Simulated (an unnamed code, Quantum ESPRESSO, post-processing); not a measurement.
**Pb(111) with one reversed stacking step (an intrinsic fault): ballistic transmission**

The cell holds 14 atoms: 14 Pb. Its edges and angles: a = 3.557 Å, b = 3.557 Å, c = 40.657 Å, α = 90.0°, β = 90.0°, γ = 60.0°. It derives from Pb. Regions: left lead, 6 atoms (6 Pb); channel, 2 atoms (2 Pb); right lead, 6 atoms (6 Pb). The structure is stacked along c, and the current runs across the ab planes.

```yaml
method: plane-wave DFT, PBEsol, GBRV ultrasoft pseudopotentials (and 3 further levels or steps)
program: Quantum ESPRESSO 7.5, the unnamed code and post-processing
settings_of_one_run: cutoff 40 Ry, smearing, Marzari-Vanderbilt smearing, smearing width 0.01 Ry, SCF threshold 1.00e-7 Ry, gbrv-pbesol-1.5 potentials, 8×8×1 k-mesh, mpi ranks 4, pools 4, omp threads 1
notes: The mean rests on 10 distinct points, the heaviest weighing 0.19, and the mesh was not tested, so even the second digit is unsure. The geometry is as built, not relaxed, and the leads are short. Spin-orbit coupling is left out; depending on the atoms that carry the levels of interest, it can split and shift them by tenths of an eV to an eV or more.
conductance_from_t_at_the_fermi_level_a_cell: 0.904 G₀
conductance_per_area: 640 S/μm²
lead_channels_per_spin: 1.14
the_same_conductance_by_dft: 0.914 G₀
```

The junction conducts 0.904 G₀ a cell at the Fermi level (PBEsol, GBRV ultrasoft). At the Fermi level the junction passes 79 % of what the leads offer.

Wall times in the study that this comes from, which may hold more runs than are used here (PBEsol, Pb, 14 atoms), on shared hosts:

| program | run | k-mesh | cutoff | hardware | wall time |
| --- | --- | --- | --- | --- | --- |
| unnamed code | SCF and transmission | 8×8×1 | 420 eV | 4 threads of Arm Neoverse V2 | 14 s |

Each time is that of one step. Some steps read the files of earlier runs, which need not all be listed here.

[Logs are printed without paths, hosts, clocks, repeated set-up lines and the standing remarks that a program may print on its own settings, such as how far it seeks lower states.]

[Hosts, paths, dates, database ids (printed as entryN), source tags and the programs' standing remarks are cut or masked in the printed files.]

[Maps of the electrostatic potential energy from the unnamed code leave out the sawtooth potential of an applied field or a dipole correction, so their vacuum need not be flat; planar profiles and work functions include it.]
